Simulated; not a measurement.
# Simulated STM of Au(110)-(2x1)-S added row, part 4 of 4

Wanted: filled- and empty-state images of Au(110)-(2x1)-S added row.

Plane-wave DFT, PBE-D3(BJ), built-in PAW (the session's first sound run).

So far, work function, upper face (eV): step 2 (relaxation, PBE D3(BJ)) 5.64; step 3 (band densities for the images, PBE D3(BJ)) 5.64; step 4 (another functional: hamiltonian.xc = "r2scan") 5.82; step 5 (another functional: hamiltonian.xc = "lda") 5.87.

## Step 7: Varying the input

This step: plane-wave DFT, PBE-D3(BJ), built-in PAW; Tersoff-Hamann images, but for the change named below.

Another changed input: it repeats the earlier run that gave the images with scf.eigensolver.kind to davidson and hamiltonian.pseudopotentials to kind: nc, accuracy: standard; its output block differs too.

Input file input.yaml:

```yaml
crystal:
  lattice:
    - [4.08, 0.0, 0.0]
    - [0.0, 5.7699913345, 0.0]
    - [0.0, 0.0, 23.6699913345]
  atoms:
    - { symbol: Au, position: [0.0, 0.0, 0.359104483] }
    - { symbol: Au, position: [0.0, 0.5, 0.359104483] }
    - { symbol: Au, position: [0.5, 0.25, 0.4200465346] }
    - { symbol: Au, position: [0.5, 0.75, 0.4200465346] }
    - { symbol: Au, position: [0.0, 0.0, 0.4817789607] }
    - { symbol: Au, position: [0.0, 0.5, 0.4874792919] }
    - { symbol: Au, position: [0.5, 0.2557383039, 0.5452049607] }
    - { symbol: Au, position: [0.5, 0.7442616961, 0.5452049607] }
    - { symbol: Au, position: [0.0, 0.0, 0.6033624197] }
    - { symbol: S, position: [0.5, 0.0, 0.6500137328] }
kpoints:
  mp_grid: { grid: [14, 10, 1] }
hamiltonian:
  xc: pbe
  dispersion: d3bj
  pseudopotentials: { kind: nc, accuracy: standard }
scf:
  occupations: { method: fermi_dirac, width: 0.05 }
  convergence: { dr2_threshold: 1.0e-09 }
  n_extra_bands: 22
  eigensolver: { kind: davidson }
efield:
  axis: 3
  dipole_correction: true
  ramp_position: 0.97
  ramp_width: 0.06
output:
  band_densities: [{ e_range: [-1.0, 0] }, { e_range: [0, 1.0] }]
  write_potential: true
  write_density: true
  volumetric_format: npy
```

The run is started by

```console
> dft run input.yaml --threads 4 --pin off --max-ram 6144MiB --backend cpu --events-out ev --progress --plain --runs-dir out
```

Numbers of over 12 decimals in the logs are rounded to 6 here.

What it wrote:

```text
[...]
Crystal: 10 atoms, lattice volume = 557.229 Å³
Basis set: ecut = 1034.032677 eV, 42087 PW (Γ)
Bands: 111, of which v1, the nominal top of the filled ones, is band 89 counted from 1 (88 counted from 0)
Symmetry: 4 space group operations
[...]
k-points: 48 of 140
[...]
SCF iter  10: F=-36595.494458 eV  HF=-36595.494458 eV  |F-HF|=5.31e-10  |Δ(HF+E_count)|=   3.01e-9  Δρ=2.50e-7  dr2=4.29e-10  ethr=5.65e-12 (applied; sched 3.49e-12)  p=-0.086 e·Å  D=-2.80e-2 V/Å  ΔV_dip=0.66 eV  dr2_dipole=2.43e-11  V_vac-E_F(+/−)=5.64/4.98 eV  ⟨swp⟩=3.0  Hψ=11482  notcnv=0  defer=2
the search or the solves at the SCF's close seem to have found levels that the self-consistency loop had missed (the run counts 1). By its estimate they hold under 1e-12 electrons; where the run keeps them, the occupations were computed again with them
SCF 1 converged in 10 iterations: F = -36595.494458 eV  dr2 = 4.29e-10
WARN: The input density's exchange-correlation potential varies sharply where the density is thin. Do not read a vacuum level from v_tot or v_xc, or from such a field of the output density. On a cell that repeats whose density bears no net charge and no dipole along the vacuum's axis use v_es (v_loc + v_h of the components); under efield.dipole_correction with no amplitude use v_es + v_field, which holds any external [...]
SCF converged after 10 iterations
Free energy (F): -36595.494458 eV
[...]
Internal energy: -36595.467292 eV  (E = F + TS)
E sigma→0 (E₀):  -36595.480875 eV
Entropy (-TS):   -0.027166 eV (-2.717 meV/atom)
Fermi energy:    2.173699 eV
Dipole field:    D = -0.028012 V/Å  (p = -0.086261 e·Å, saw-weighted, corrected)
Work function:   Φ+ = 5.6387 eV   Φ− = 4.9757 eV
[...]
--- Band table (eV; the first three rows and the last of 48) ---
  k-point 0: bands = [... 85 lower, 1.0266, 2.2363, 2.2500, 2.4355, 2.7499, 3.5015, 3.5162, 4.6338, ... 18 higher]
  k-point 1: bands = [... 85 lower, 1.0062, 1.6242, 2.2597, 2.3037, 2.7915, 3.4997, 4.3185, 4.6934, ... 18 higher]
  k-point 2: bands = [... 85 lower, 0.8420, 0.9988, 1.7484, 2.4163, 2.7946, 4.3220, 4.4676, 4.8173, ... 18 higher]
  k-point 47: bands = [... 85 lower, 1.0667, 1.0758, 1.7329, 1.7571, 2.5335, 2.6011, 2.9563, 3.7228, ... 18 higher]
--- Band densities, each state counted as filled ---
  window                                       electrons  max residual (eV)  cut levels
  e_range: [-1, 0]                              4.271429             5.6e-6           0
  e_range: [0, 1]                               3.371429             4.4e-4           0
```

It took 4.1 min on 4 threads of Intel Xeon 6975P-C (Granite Rapids), shared host; peak memory 5 GiB; 14 min of CPU time.

This step gave:

```
energy at zero smearing        : -36595.4809 eV
work function, upper face      : 5.639 eV
work function, lower face      : 4.976 eV
dipole along the normal        : -0.08626 e·Å
decay constant at -1 V         : 1.419 Å⁻¹
decay constant at +1 V         : 1.213 Å⁻¹
step between the vacuum levels : 0.6630 eV
```

Tip height over the top atom over a1 and a2. Constant current at the density 6.317e-06 e/Å^3, sample bias -1 V.

Ten even steps from '_' (2.55 Å) to '@' (3.83 Å):
```
########%%%%@@@@@@@@@@@@@@@@@@@@@@%%%%%%######
****####%%%%%%@@@@@@@@@@@@@@@@@@@@%%%%######**
****######%%%%@@@@@@@@@@@@@@@@@@%%%%%%####****
******####%%%%%%@@@@@@@@@@@@@@%%%%%%####******
++++****####%%%%%%%%@@@@@@%%%%%%%%####****++++
++++++****######%%%%%%%%%%%%%%######****++++++
======++++****##################******++======
------====++++********####********++++==------
..::::----====++++++********++++++====--::::..
____..::::----====++++++++++======----::....__
______..::::----================----::....____
______..::::----================----::....____
......::----====++++++++++++++======--::::....
::::::--====++++**************++++++==----::::
----====++++******############****++++====----
======++****########%%%%%%########****++++====
++++++****####%%%%%%%%%%%%%%%%%%######****++++
++******####%%%%%%@@@@@@@@@@%%%%%%%%####****++
******####%%%%%%@@@@@@@@@@@@@@@@%%%%######****
****####%%%%%%@@@@@@@@@@@@@@@@@@@@%%%%####****
**######%%%%%%@@@@@@@@@@@@@@@@@@@@%%%%######**
########%%%%@@@@@@@@@@@@@@@@@@@@@@%%%%%%######
```
Columns: a1 from 0 to 0.978; rows upwards: a2 from 0 to 0.984.

Tip height over the top atom over a1 and a2. Constant current at the density 1.207e-05 e/Å^3, sample bias +1 V.

Ten even steps from '_' (2.11 Å) to '@' (3.89 Å):
```
%%%%%%%%%%@@@@@@@@@@@@@@@@@@@@@@@@@@@@%%%%%%%%
%%%%%%%%%%@@@@@@@@@@@@@@@@@@@@@@@@@@%%%%%%%%%%
####%%%%%%%%@@@@@@@@@@@@@@@@@@@@@@%%%%%%%%####
########%%%%%%%%@@@@@@@@@@@@@@@@%%%%%%%%######
****########%%%%%%%%%%%%%%%%%%%%%%%%########**
********##########%%%%%%%%%%%%########********
++++++++******##################********++++++
========++++++******************++++++========
::::------======++++++++++++++++======----::::
......::::------================----::::......
______....::::------------------::::::..______
______....::::--------------------::::....____
....::::------====================----::::....
--------====++++++++++++++++++++++======------
======++++++************************++++++====
++++++******######################********++++
********######%%%%%%%%%%%%%%%%%%########******
##########%%%%%%%%%%@@@@@@%%%%%%%%%%%%########
######%%%%%%%%@@@@@@@@@@@@@@@@@@%%%%%%%%######
##%%%%%%%%%%@@@@@@@@@@@@@@@@@@@@@@@@%%%%%%%%##
%%%%%%%%%%@@@@@@@@@@@@@@@@@@@@@@@@@@%%%%%%%%%%
%%%%%%%%%%@@@@@@@@@@@@@@@@@@@@@@@@@@@@%%%%%%%%
```
Columns: a1 from 0 to 0.978; rows upwards: a2 from 0 to 0.984.

```
                                    quantity  this run  earlier run  difference
              work function, upper face (eV)     5.639        5.639     -4.3e-5
              work function, lower face (eV)     4.976        4.970      0.0056
               dipole along the normal (e·Å)  -0.08626     -0.08699      7.3e-4
                decay constant at -1 V (Å⁻¹)     1.419        1.420     -0.0011
corrugation at -1 V, setpoint from 3.5 Å (Å)     1.281        1.281     -4.7e-4
                decay constant at +1 V (Å⁻¹)     1.213        1.212      3.1e-4
corrugation at +1 V, setpoint from 3.5 Å (Å)     1.794        1.763       0.032
```

What moves beyond 0.01 in its unit (for the dipole 0.5 % and 5e-5 e·Å, for corrugations under 0.1 Å a tenth of their size): corrugation at +1 V, setpoint from 3.5 Å (+0.0315 Å) and dipole along the normal (+0.000732 e·Å).

## Step 8: Results

```
work function                                                         : 5.64 eV
filled states, sample bias -0.3 V, setpoint the mean density at 3.5 Å : corrugation 1.3 Å, highest over S
filled states, sample bias -1 V, setpoint the mean density at 3.5 Å   : corrugation 1.3 Å, highest over S
filled states, sample bias -2 V, setpoint the mean density at 3.5 Å   : corrugation 1.3 Å, highest over S
empty states, sample bias +0.3 V, setpoint the mean density at 3.5 Å  : corrugation 1.4 Å, highest over S
empty states, sample bias +1 V, setpoint the mean density at 3.5 Å    : corrugation 1.8 Å, highest over S
empty states, sample bias +2 V, setpoint the mean density at 3.5 Å    : corrugation 1.7 Å, highest over S
```

What this shows: The bright spots lie over S in the filled states and over S in the empty states, with corrugations from 1.3 to 1.8 Å. Between 3 and 5 Å the density falls as exp(−2κz) with κ from 1.15 to 1.45 Å⁻¹, so the current drops by a factor of 10 to 18 per ångström. The Tersoff-Hamann model takes an s-wave tip and leaves out forces between tip and sample. The in-plane cell was held at the value typed in, not relaxed. Spin-orbit coupling is left out, which matters for the bands of elements this heavy.

[Logs are printed without paths, hosts, clocks, repeated set-up lines and the standing remarks that a program may print on its own settings, such as how far it seeks lower states.]

[Hosts, paths, dates, database ids (printed as entryN), source tags and the programs' standing remarks are cut or masked in the printed files.]
